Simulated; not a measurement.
# Amorphous Al2O3: valence band and core levels, part 5 of 7

How wide do site differences make the core lines of amorphous Al2O3?

DFT, PBEsol, plane-wave PAW, scalar-relativistic; PAW set soft_1.

So far. Step 5 (Dynamics at 300 K): Beyond half the shortest lattice vector, 3.6 Å, g(r) counts periodic images.

## Step 6: Relaxation

The quenched cell is relaxed to a local minimum.

input.yaml reads:

```yaml
crystal:
  lattice:
    - [7.2578599433, 0.0, 0.0]
    - [0.0, 7.2578599433, 0.0]
    - [0.0, 0.0, 7.2578599433]
  atoms:
    - { symbol: Al, position: [0.3126833228, 0.5252248324, 0.592045316] }
    - { symbol: Al, position: [0.3347394682, 1.1205732754, 0.7403158302] }
    - { symbol: Al, position: [-0.2153987963, 0.8740864771, 1.0616189212] }
    - { symbol: Al, position: [0.5837620201, 0.18932591, 0.21004315] }
    - { symbol: Al, position: [0.7322869405, 0.6504756786, 0.6898571125] }
    - { symbol: Al, position: [0.648867207, 0.5677209824, 0.2689904336] }
    - { symbol: Al, position: [-0.0879781943, 0.3060243471, 1.1572015062] }
    - { symbol: Al, position: [0.2001946318, 1.0751474375, 0.164348381] }
    - { symbol: Al, position: [0.0999137113, 0.6651612319, 0.2538064348] }
    - { symbol: Al, position: [-0.0468517979, 0.3201754592, 0.5536670498] }
    - { symbol: Al, position: [0.4076600338, 0.7974999694, 0.9026537366] }
    - { symbol: Al, position: [0.0360539658, 0.9465356273, 0.5042004127] }
    - { symbol: Al, position: [0.4772941627, 0.870465035, 0.4397596109] }
    - { symbol: Al, position: [0.3188240202, 0.4517852798, 0.9689814003] }
    - { symbol: O, position: [0.6515314292, 0.7526398984, 0.8957664931] }
    - { symbol: O, position: [0.0921226326, 0.123186176, 0.6715169696] }
    - { symbol: O, position: [0.6287124584, 0.8217719891, 0.2469214337] }
    - { symbol: O, position: [-0.2468361319, 1.1235000723, 0.0478051057] }
    - { symbol: O, position: [0.0214280783, -0.1272657894, 1.1209595741] }
    - { symbol: O, position: [-0.1514746992, 0.4433295138, 0.7207595381] }
    - { symbol: O, position: [0.3146531718, 0.6547300811, 1.108143961] }
    - { symbol: O, position: [0.4627708486, 0.9312226667, 0.6762965701] }
    - { symbol: O, position: [0.8476657065, 0.8087871918, 0.5571563614] }
    - { symbol: O, position: [0.5389673786, 0.6220245206, 0.506922864] }
    - { symbol: O, position: [0.7508920385, 0.3173692464, 0.3718844363] }
    - { symbol: O, position: [-0.1111091061, 0.5617691134, 0.1635815082] }
    - { symbol: O, position: [0.4018099349, 1.0831007296, 0.3279143435] }
    - { symbol: O, position: [0.3970985775, 0.3524919399, 0.7488643093] }
    - { symbol: O, position: [0.1280046155, 0.4646624895, 0.4306985355] }
    - { symbol: O, position: [0.0132184931, 0.1248716765, 0.3375542787] }
    - { symbol: O, position: [0.5249683354, 0.4026244766, 0.1218983556] }
    - { symbol: O, position: [0.2203251927, 0.7999489022, 0.4313968019] }
    - { symbol: O, position: [0.1339875625, 0.2976584355, 0.0408538356] }
    - { symbol: O, position: [0.362233232, 1.0232088337, -0.0183270808] }
    - { symbol: O, position: [0.2696232333, 0.6415880868, 0.7815620031] }
kpoints:
  mp_grid: { grid: [2, 2, 2] }
scf:
  occupations: { method: fermi_dirac, width: 0.03 }
  n_extra_bands: 25
hamiltonian:
  xc: pbesol
  pseudopotentials: { kind: paw, paw: { folder: soft_1 }, xc_functional: pbe }
output:
  forces: true
relax:
  f_tol: 0.05
  max_steps: 60
```

Command:

```sh
> dft run input.yaml --threads 8 --pin off --max-ram 23552MiB --backend cpu --events-out ev --progress --plain --runs-dir out
```

Numbers of over 12 decimals in the logs are rounded to 6 here.

Output:

```text
[...]
Crystal: 35 atoms, lattice volume = 382.319 Å³
Basis set: ecut = 420 eV, 7497 PW (Γ), exchange–correlation on 100×100×100 points (8 copies of the dense FFT grid, shifted against one another)
Bands: 109, of which v1, the nominal top of the filled ones, is band 84 counted from 1 (83 counted from 0)
Symmetry: 1 space group operations
[...]
k-points: 8
[...]
SCF iter   1: F=—  HF=-19181.331069 eV  |F-HF|=—  |Δ(HF+E_count)|=         —  Δρ=1.17e-1  dr2=5.50e1  ethr=3.10e-3  ⟨swp⟩=6.0  Hψ=3647  notcnv=0  defer=31
[...]
SCF iter   8: F=-19165.482618 eV  HF=-19165.482599 eV  |F-HF|=1.89e-5  |Δ(HF+E_count)|=   1.18e-5  Δρ=7.07e-5  dr2=2.12e-5  ethr=3.72e-8  ⟨swp⟩=3.0  Hψ=3465  notcnv=0
SCF 1 converged in 8 iterations: F = -19165.482618 eV  dr2 = 2.12e-5
[...]
relax step   1: F+E_penalty+E_count = -19165.48261784 eV  Δ(F+E_penalty+E_count) = +0.000e0 eV  max|allowed force component| = 2.859e0 eV/Å  Δτ_max = 0.0000 Å  (8 SCF iters, dr2 threshold 6.25e-5 eV, accepted)
[...]
SCF iter   6: F=-19166.316727 eV  HF=-19166.316723 eV  |F-HF|=3.65e-6  |Δ(HF+E_count)|=   1.58e-5  Δρ=4.68e-5  dr2=9.68e-6  ethr=5.95e-8  ⟨swp⟩=2.9  Hψ=2891  notcnv=0
SCF 2 converged in 6 iterations: F = -19166.316727 eV  dr2 = 9.68e-6
[...]
relax step   2: F+E_penalty+E_count = -19166.31672687 eV  Δ(F+E_penalty+E_count) = -8.341e-1 eV  max|allowed force component| = 1.792e0 eV/Å  Δτ_max = 0.0912 Å  (6 SCF iters, dr2 threshold 1.00e-4 eV, accepted)
SCF iter   1: F=—  HF=-19166.940328 eV  |F-HF|=—  |Δ(HF+E_count)|=         —  Δρ=1.08e-2  dr2=3.92e-1  ethr=1.83e-3  ⟨swp⟩=4.0  Hψ=2121  notcnv=0  defer=158
[...]
SCF iter   6: F=-19166.810788 eV  HF=-19166.810777 eV  |F-HF|=1.11e-5  |Δ(HF+E_count)|=   5.17e-5  Δρ=8.19e-5  dr2=2.73e-5  ethr=5.95e-8  ⟨swp⟩=3.0  Hψ=3428  notcnv=0
SCF 3 converged in 6 iterations: F = -19166.810788 eV  dr2 = 2.73e-5
[...]
relax step   3: F+E_penalty+E_count = -19166.81078804 eV  Δ(F+E_penalty+E_count) = -4.941e-1 eV  max|allowed force component| = 2.315e-1 eV/Å  Δτ_max = 0.0938 Å  (6 SCF iters, dr2 threshold 1.00e-4 eV, accepted)
[...]
relax step   4: F+E_penalty+E_count = -19166.80471397 eV  Δ(F+E_penalty+E_count) = +6.074e-3 eV  max|allowed force component| = 1.656e-1 eV/Å  Δτ_max = 0.1439 Å  (7 SCF iters, dr2 threshold 3.35e-6 eV, rejected (line search))
SCF iter   1: F=—  HF=-19166.856715 eV  |F-HF|=—  |Δ(HF+E_count)|=         —  Δρ=5.39e-3  dr2=9.89e-2  ethr=5.69e-4  ⟨swp⟩=4.0  Hψ=1967  notcnv=0  defer=158
[...]
SCF iter   9: F=-19166.823221 eV  HF=-19166.823221 eV  |F-HF|=2.70e-8  |Δ(HF+E_count)|=   4.61e-8  Δρ=2.17e-6  dr2=2.11e-8  ethr=5.95e-11  ⟨swp⟩=4.1  Hψ=2775  notcnv=0
SCF 5 converged in 9 iterations: F = -19166.823221 eV  dr2 = 2.11e-8
relax step   5: F+E_penalty+E_count = -19166.82322126 eV  Δ(F+E_penalty+E_count) = -1.243e-2 eV  max|allowed force component| = 1.942e-2 eV/Å  Δτ_max = 0.0304 Å  (9 SCF iters, accepted)
SCF converged after 9 iterations
Free energy (F): -19166.823221 eV
[...]
Internal energy: -19166.823221 eV  (E = F + TS)
E sigma→0 (E₀):  -19166.823221 eV
Fermi energy:    6.883959 eV
[...]
--- Forces (eV/Å), atoms counted from 1 ---
  atom   1  Al    -0.00288741     0.00206031     0.00166657
  atom   2  Al    -0.00034273     0.00067232     0.00357541
  atom   3  Al     0.00591830     0.00057594    -0.00336528
  atom   4  Al    -0.01350688    -0.00361675    -0.00733549
  atom   5  Al     0.00566950     0.00748562    -0.00320024
  atom   6  Al    -0.00584695    -0.00051596     0.00432657
  atom   7  Al     0.00872964     0.00141282    -0.01942181
  atom   8  Al    -0.00203718    -0.00501048     0.00003764
  atom   9  Al     0.00651311     0.00907058     0.00017423
  atom  10  Al     0.00761533     0.00135551     0.01790113
  atom  11  Al    -0.00358608    -0.00283731     0.00122208
  atom  12  Al    -0.00341578    -0.00774844     0.00248207
  atom  13  Al    -0.01220032     0.00502809    -0.00744026
  atom  14  Al     0.00515054    -0.00708737     0.00310334
  atom  15  O      0.00077771    -0.00295718    -0.00159813
  atom  16  O     -0.00329431     0.00604900    -0.00072820
  atom  17  O     -0.00846679    -0.00876288     0.01015024
  atom  18  O      0.00595083    -0.00063390     0.00129278
  atom  19  O     -0.00484348     0.00851739     0.01100763
  atom  20  O     -0.00383687     0.00373572    -0.00506764
  atom  21  O     -0.00120147     0.00035380    -0.00251168
  atom  22  O      0.00254344    -0.00797120     0.00879031
  atom  23  O      0.01310436    -0.00590552    -0.00984781
  atom  24  O      0.00571837     0.00416087    -0.00353705
  atom  25  O     -0.00180423     0.00020123     0.00386034
  atom  26  O     -0.00443900     0.00002770     0.00224641
  atom  27  O      0.01455531     0.00583937    -0.00326199
  atom  28  O      0.00200312    -0.01096497     0.00382242
  atom  29  O     -0.00337312    -0.00303468    -0.00230715
  atom  30  O     -0.00763019     0.00350755     0.00015171
  atom  31  O      0.00926021    -0.00592249     0.00370583
  atom  32  O     -0.00519777    -0.00567377     0.00290064
  atom  33  O     -0.00705435     0.00091918     0.00277169
  atom  34  O     -0.00025866     0.00460764    -0.00555118
  atom  35  O      0.00168054     0.01307781    -0.00993177
  max |Σ_I F_I| component: 8.33e-5 eV/Å
--- Relaxed structure (5 steps of the walk, 4 accepted, 0 SCFs on fresh bases) ---
  F+E_penalty+E_count = -19166.82322126 eV   max|allowed force component| = 1.942e-2 eV/Å
  atoms:
    - { symbol: Al, position: [0.315387, 0.524593, 0.591554] }
    - { symbol: Al, position: [0.313998, 1.117272, 0.750763] }
    - { symbol: Al, position: [-0.207272, 0.875139, 1.071190] }
    - { symbol: Al, position: [0.581219, 0.197763, 0.211453] }
    - { symbol: Al, position: [0.741346, 0.645565, 0.682524] }
    - { symbol: Al, position: [0.653011, 0.558629, 0.271845] }
    - { symbol: Al, position: [-0.082335, 0.301735, 1.157411] }
    - { symbol: Al, position: [0.195684, 1.067264, 0.167699] }
    - { symbol: Al, position: [0.109030, 0.661510, 0.247106] }
    - { symbol: Al, position: [-0.038179, 0.315886, 0.536562] }
    - { symbol: Al, position: [0.416401, 0.802642, 0.903966] }
    - { symbol: Al, position: [0.030249, 0.948564, 0.510314] }
    - { symbol: Al, position: [0.461478713945, 0.866441, 0.431698] }
    - { symbol: Al, position: [0.318458, 0.456065, 0.971255] }
    - { symbol: O, position: [0.663737, 0.750321, 0.894967] }
    - { symbol: O, position: [0.081733, 0.122401, 0.673124] }
    - { symbol: O, position: [0.630592, 0.810937, 0.247205] }
    - { symbol: O, position: [-0.238185, 1.121654, 0.065155] }
    - { symbol: O, position: [0.029996, -0.125450, 1.122118] }
    - { symbol: O, position: [-0.144945, 0.441316, 0.707943] }
    - { symbol: O, position: [0.315059, 0.662231, 1.114675] }
    - { symbol: O, position: [0.453567, 0.940941, 0.665009] }
    - { symbol: O, position: [0.847262, 0.811000, 0.550031] }
    - { symbol: O, position: [0.533956, 0.612411, 0.505434] }
    - { symbol: O, position: [0.741115, 0.324747, 0.364473] }
    - { symbol: O, position: [-0.108958, 0.553992, 0.168882] }
    - { symbol: O, position: [0.399952, 1.087807, 0.321938] }
    - { symbol: O, position: [0.384478, 0.342787, 0.747624] }
    - { symbol: O, position: [0.138900, 0.467319, 0.434316] }
    - { symbol: O, position: [0.017670, 0.137955, 0.342801] }
    - { symbol: O, position: [0.524642, 0.408210, 0.110967] }
    - { symbol: O, position: [0.212809, 0.808180, 0.427631] }
    - { symbol: O, position: [0.143547, 0.295290, 0.057515] }
    - { symbol: O, position: [0.349825, 1.024502, -0.022462] }
    - { symbol: O, position: [0.267420, 0.645805, 0.792935] }
```

Wall time 14 s (8 threads of Arm Neoverse V1, shared host); peak memory 1.7 GiB; 1.7 min of CPU time.

Step by step:

```
step  energy less that of the first step (eV)  largest force component (eV/Å)
   1                                   0.0000                          2.8592
   2                                  -0.8341                          1.7925
   3                                  -1.3282                          0.2315
   4                                  -1.3221                          0.1656
   5                                  -1.3406                          0.0194
```

Relaxation step 4 was tried and not accepted.

The atoms that moved most (Å):

```
atom      dx      dy      dz  length
 Al2  -0.151  -0.024   0.076   0.170
Al10   0.063  -0.031  -0.124   0.143
 O18   0.063  -0.013   0.126   0.141
 O33   0.069  -0.017   0.121   0.140
Al13  -0.115  -0.029  -0.059   0.132
 O22  -0.067   0.071  -0.082   0.127
 O28  -0.092  -0.070  -0.009   0.116
 O30   0.032   0.095   0.038   0.107
```

The relaxed structure:

```cif
data_structure
_symmetry_space_group_name_H-M 'P 1'
_symmetry_Int_Tables_number 1
_cell_length_a 7.2579
_cell_length_b 7.2579
_cell_length_c 7.2579
_cell_angle_alpha 90.000
_cell_angle_beta 90.000
_cell_angle_gamma 90.000
_cell_volume 382.32
loop_
_atom_site_label
_atom_site_type_symbol
_atom_site_fract_x
_atom_site_fract_y
_atom_site_fract_z
_atom_site_occupancy
Al1 Al 0.31539 0.52459 0.59155 1
Al2 Al 0.31400 0.11727 0.75076 1
Al3 Al 0.79273 0.87514 0.07119 1
Al4 Al 0.58122 0.19776 0.21145 1
Al5 Al 0.74135 0.64556 0.68252 1
Al6 Al 0.65301 0.55863 0.27184 1
Al7 Al 0.91766 0.30173 0.15741 1
Al8 Al 0.19568 0.06726 0.16770 1
Al9 Al 0.10903 0.66151 0.24711 1
Al10 Al 0.96182 0.31589 0.53656 1
Al11 Al 0.41640 0.80264 0.90397 1
Al12 Al 0.03025 0.94856 0.51031 1
Al13 Al 0.46148 0.86644 0.43170 1
Al14 Al 0.31846 0.45606 0.97125 1
O15 O 0.66374 0.75032 0.89497 1
O16 O 0.08173 0.12240 0.67312 1
O17 O 0.63059 0.81094 0.24720 1
O18 O 0.76182 0.12165 0.06516 1
O19 O 0.03000 0.87455 0.12212 1
O20 O 0.85505 0.44132 0.70794 1
O21 O 0.31506 0.66223 0.11468 1
O22 O 0.45357 0.94094 0.66501 1
O23 O 0.84726 0.81100 0.55003 1
O24 O 0.53396 0.61241 0.50543 1
O25 O 0.74111 0.32475 0.36447 1
O26 O 0.89104 0.55399 0.16888 1
O27 O 0.39995 0.08781 0.32194 1
O28 O 0.38448 0.34279 0.74762 1
O29 O 0.13890 0.46732 0.43432 1
O30 O 0.01767 0.13795 0.34280 1
O31 O 0.52464 0.40821 0.11097 1
O32 O 0.21281 0.80818 0.42763 1
O33 O 0.14355 0.29529 0.05752 1
O34 O 0.34983 0.02450 0.97754 1
O35 O 0.26742 0.64581 0.79294 1
```

Numbers from this step:

| Property | Result |
| --- | --- |
| free energy | -19166.8232 eV |
| Fermi energy | 6.884 eV |
| gap by band count | 3.568 eV |

The relaxation ends 38 meV an atom lower, with a largest force component of 0.019 eV/Å.

## Step 7: Valence states

First the ground state, then the DOS by atom and shell, which the cross sections turn into spectra.

input.yaml reads:

```yaml
crystal:
  lattice:
    - [7.2578599433, 0.0, 0.0]
    - [0.0, 7.2578599433, 0.0]
    - [0.0, 0.0, 7.2578599433]
  atoms:
    - { symbol: Al, position: [0.3153868354, 0.524593305, 0.5915540324] }
    - { symbol: Al, position: [0.3139982755, 1.117271587, 0.750762771] }
    - { symbol: Al, position: [-0.2072718015, 0.8751386882, 1.0711898288] }
    - { symbol: Al, position: [0.5812192056, 0.1977633797, 0.2114529085] }
    - { symbol: Al, position: [0.7413456049, 0.6455648115, 0.6825238818] }
    - { symbol: Al, position: [0.6530107464, 0.5586294106, 0.2718449573] }
    - { symbol: Al, position: [-0.0823354016, 0.3017347041, 1.1574105382] }
    - { symbol: Al, position: [0.1956836958, 1.0672637146, 0.1676987057] }
    - { symbol: Al, position: [0.1090298972, 0.6615099438, 0.2471060211] }
    - { symbol: Al, position: [-0.0381792919, 0.3158858863, 0.5365616637] }
    - { symbol: Al, position: [0.4164005476, 0.8026420126, 0.9039664472] }
    - { symbol: Al, position: [0.0302485615, 0.9485639799, 0.5103143753] }
    - { symbol: Al, position: [0.4614787139, 0.8664405129, 0.4316981339] }
    - { symbol: Al, position: [0.3184580154, 0.456064512, 0.9712546128] }
    - { symbol: O, position: [0.6637373848, 0.7503205146, 0.8949665534] }
    - { symbol: O, position: [0.0817326576, 0.1224008145, 0.6731236224] }
    - { symbol: O, position: [0.6305917321, 0.8109370569, 0.2472048031] }
    - { symbol: O, position: [-0.238184783, 1.1216543495, 0.0651553311] }
    - { symbol: O, position: [0.0299959369, -0.1254495504, 1.1221176317] }
    - { symbol: O, position: [-0.1449452545, 0.4413161215, 0.707942623] }
    - { symbol: O, position: [0.3150591142, 0.6622310211, 1.1146750267] }
    - { symbol: O, position: [0.4535667481, 0.9409405618, 0.6650089738] }
    - { symbol: O, position: [0.8472616888, 0.8110001677, 0.5500309005] }
    - { symbol: O, position: [0.5339556505, 0.6124105083, 0.5054340173] }
    - { symbol: O, position: [0.7411149664, 0.3247474611, 0.3644727191] }
    - { symbol: O, position: [-0.1089582681, 0.553991761, 0.1688819769] }
    - { symbol: O, position: [0.3999519989, 1.0878072089, 0.3219382093] }
    - { symbol: O, position: [0.384477692, 0.3427868439, 0.7476244813] }
    - { symbol: O, position: [0.1388995401, 0.4673185237, 0.4343161444] }
    - { symbol: O, position: [0.0176702951, 0.1379546718, 0.3428007606] }
    - { symbol: O, position: [0.5246423749, 0.4082096687, 0.1109673003] }
    - { symbol: O, position: [0.2128086884, 0.8081798242, 0.427630693] }
    - { symbol: O, position: [0.1435467888, 0.295290402, 0.0575152778] }
    - { symbol: O, position: [0.3498254227, 1.0245023499, -0.0224618931] }
    - { symbol: O, position: [0.267419699, 0.6458050649, 0.7929354632] }
kpoints:
  mp_grid: { grid: [2, 2, 2] }
scf:
  occupations: { method: fermi_dirac, width: 0.03 }
  n_extra_bands: 25
hamiltonian:
  xc: pbesol
  pseudopotentials: { kind: paw, paw: { folder: soft_1 }, xc_functional: pbe }
output:
  forces: true
  stress: true
  dos:
    projected:
      site_lists:
        Al: [0, 1, 2, 3, 4, 5, 6, 7, 8, 9, 10, 11, 12, 13]
        O: [14, 15, 16, 17, 18, 19, 20, 21, 22, 23, 24, 25, 26, 27, 28, 29, 30, 31, 32, 33, 34]
    de: 0.05
    e_range: [-30, 12]
    method: { smearing: { sigma: 0.15, scheme: gaussian } }
  write_density: true
  write_potential: true
  elf: true
  volumetric_format: npy
```

Output:

```text
[...]
Crystal: 35 atoms, lattice volume = 382.319 Å³
Basis set: ecut = 420 eV, 7497 PW (Γ), exchange–correlation on 100×100×100 points (8 copies of the dense FFT grid, shifted against one another)
Bands: 109, of which v1, the nominal top of the filled ones, is band 84 counted from 1 (83 counted from 0)
Symmetry: 1 space group operations
[...]
k-points: 8
[...]
SCF iter   1: F=—  HF=-19182.868974 eV  |F-HF|=—  |Δ(HF+E_count)|=         —  Δρ=1.18e-1  dr2=5.54e1  ethr=3.10e-3  ⟨swp⟩=6.0  Hψ=3614  notcnv=0  defer=51
[...]
SCF iter  11: F=-19166.823221 eV  HF=-19166.823221 eV  |F-HF|=1.24e-7  |Δ(HF+E_count)|=   3.68e-7  Δρ=3.82e-6  dr2=8.90e-8  ethr=5.95e-11  ⟨swp⟩=19.6  Hψ=8142  notcnv=0
SCF 1 converged in 11 iterations: F = -19166.823221 eV  dr2 = 8.90e-8
[...]
SCF converged after 11 iterations
Free energy (F): -19166.823221 eV
[...]
Internal energy: -19166.823221 eV  (E = F + TS)
E sigma→0 (E₀):  -19166.823221 eV
Fermi energy:    6.883940 eV
[...]
--- Forces (eV/Å), atoms counted from 1 ---
  atom   1  Al    -0.00288573     0.00204692     0.00166533
  atom   2  Al    -0.00036194     0.00063451     0.00357447
  atom   3  Al     0.00592935     0.00059450    -0.00338435
  atom   4  Al    -0.01348443    -0.00360373    -0.00732760
  atom   5  Al     0.00568393     0.00741735    -0.00316981
  atom   6  Al    -0.00584209    -0.00051718     0.00432884
  atom   7  Al     0.00871096     0.00140498    -0.01944583
  atom   8  Al    -0.00203713    -0.00503716     0.00003757
  atom   9  Al     0.00650936     0.00909868     0.00019717
  atom  10  Al     0.00763417     0.00139018     0.01791822
  atom  11  Al    -0.00360535    -0.00283027     0.00119704
  atom  12  Al    -0.00334458    -0.00774522     0.00246501
  atom  13  Al    -0.01221585     0.00504255    -0.00742089
  atom  14  Al     0.00515036    -0.00706594     0.00307213
  atom  15  O      0.00076286    -0.00300037    -0.00158024
  atom  16  O     -0.00323978     0.00606919    -0.00074239
  atom  17  O     -0.00845848    -0.00874541     0.01015176
  atom  18  O      0.00595820    -0.00062878     0.00132402
  atom  19  O     -0.00485523     0.00852974     0.01098898
  atom  20  O     -0.00383388     0.00378334    -0.00507282
  atom  21  O     -0.00118886     0.00035835    -0.00249744
  atom  22  O      0.00250469    -0.00799648     0.00879079
  atom  23  O      0.01310001    -0.00595410    -0.00990459
  atom  24  O      0.00572820     0.00413370    -0.00354530
  atom  25  O     -0.00179958     0.00021953     0.00384931
  atom  26  O     -0.00444057     0.00001447     0.00222185
  atom  27  O      0.01456551     0.00585618    -0.00326036
  atom  28  O      0.00200819    -0.01094775     0.00381385
  atom  29  O     -0.00338213    -0.00306214    -0.00232311
  atom  30  O     -0.00763002     0.00350628     0.00015391
  atom  31  O      0.00925671    -0.00594624     0.00368589
  atom  32  O     -0.00518645    -0.00567557     0.00288908
  atom  33  O     -0.00709361     0.00092120     0.00275212
  atom  34  O     -0.00026528     0.00461837    -0.00555608
  atom  35  O      0.00168312     0.01307944    -0.00990283
  max |Σ_I F_I| component: 5.63e-5 eV/Å
--- Stress (GPa, compression-positive) ---
       -1.853965      -2.629066      -0.857414
       -2.629078       4.485818       2.449393
       -0.857428       2.449395       0.220480
  P = ⅓ Tr σ = 0.9508 GPa (9.508 kbar)
--- Band table (eV; the first three rows and the last of 8) ---
  k-point 0: bands = [... 80 lower, 4.4872, 4.6666, 4.8995, 5.0702, 8.6533, 11.3787, 11.4958, 11.6948, ... 21 higher]
  k-point 1: bands = [... 80 lower, 4.4163, 4.6205, 4.9055, 5.0855, 9.8093, 10.1447, 11.5778, 11.7679, ... 21 higher]
  k-point 2: bands = [... 80 lower, 4.4542, 4.6049, 4.8719, 5.0299, 9.9021, 10.0707, 11.6012, 11.6850, ... 21 higher]
  k-point 7: bands = [... 80 lower, 4.5084, 4.6326, 4.9062, 5.0377, 11.0275, 11.1428, 11.2938, 11.5072, ... 21 higher]
```

Elapsed: 6.8 s, on 8 threads; peak memory 1.7 GiB.

A gap read on the k-mesh alone can miss the band edges.

Numbers from this step:

- pressure: 0.9508 GPa
- gap on the k-mesh: 3.568 eV
- zero of energy: valence-band maximum
- share of occupied states in no projected shell: 0.008 of the occupied states in the window

(Continued in part 6 of 7.)

[Logs are printed without paths, hosts, clocks, repeated set-up lines and the standing remarks that a program may print on its own settings, such as how far it seeks lower states.]

[Hosts, paths, dates, database ids (printed as entryN), source tags and the programs' standing remarks are cut or masked in the printed files.]

[Maps of the electrostatic potential energy from the program leave out the sawtooth potential of an applied field or a dipole correction, so their vacuum need not be flat; work functions include it.]
